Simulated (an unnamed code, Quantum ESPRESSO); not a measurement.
Entries from a set of simulations; values are calculated unless marked as measured.

```
Evanescent states of SrHfO3, cubic perovskite type, lattice constant set to 4.07
1.0
     4.07700    0.00000    0.00000
     0.00000    4.07700    0.00000
     0.00000    0.00000    4.07700
Sr O Hf
1 3 1
Direct
  0.00000 0.00000 0.00000
  0.50000 0.50000 0.00000
  0.50000 0.00000 0.50000
  0.00000 0.50000 0.50000
  0.50000 0.50000 0.50000
# method: plane-wave DFT, LDA, JTH PAW pseudopotentials (and 2 further levels or steps)
# program: Quantum ESPRESSO 7.5 and the unnamed code
# settings of one run: cutoff 45 Ry, fixed occupations, nbnd 24, SCF threshold 1.00e-9 Ry, jth-lda-2.0 potentials, 6×6×6 k-mesh, mpi ranks 2, pools 2, omp threads 1
# notes: The structure was built from a prototype and need not be the compound’s stable phase. A semilocal gap is too small, often by a third to a half and by more in narrow-gap crystals, so real barriers decay faster. Spin-orbit coupling is left out; depending on the atoms that carry the levels of interest, it can split and shift them by tenths of an eV to an eV or more.
# gap on the SCF mesh: 3.65 eV
# smallest κ at mid-gap among the four k points, at the zone centre: 0.280 Å⁻¹
# peak of the smallest κ in the stop band at the zone centre: 0.291 Å⁻¹
# peak of the smallest κ in the stop band at (1/2, 0): 0.330 Å⁻¹
# peak of the smallest κ in the stop band at (1/4, 0): 0.321 Å⁻¹
# energy of the peak at the zone centre, over the highest filled level: 2.21 eV
# peak at the zone centre by the unnamed code: 0.291 Å⁻¹
```

Measured cost of this study's runs, whether or not they are used above (LDA, SrHfO3, 5 atoms), on shared hosts:

| program | run | k-mesh | cutoff | hardware | runs | wall time |
| --- | --- | --- | --- | --- | --- | --- |
| unnamed code | SCF and transmission | 6×6×6 | 420 eV | 2 threads of AMD EPYC 9R45 (Zen 5) | 1 | 13 s |

Each time is that of one step. Some steps read the files of earlier runs, which need not all be listed here.

[Logs are printed without paths, hosts, clocks, repeated set-up lines and the standing remarks that a program may print on its own settings, such as how far it seeks lower states.]

[Hosts, paths, dates, database ids (printed as entryN), source tags and the programs' standing remarks are cut or masked in the printed files.]

[Maps of the electrostatic potential energy from the unnamed code leave out the sawtooth potential of an applied field or a dipole correction, so their vacuum need not be flat; planar profiles and work functions include it.]
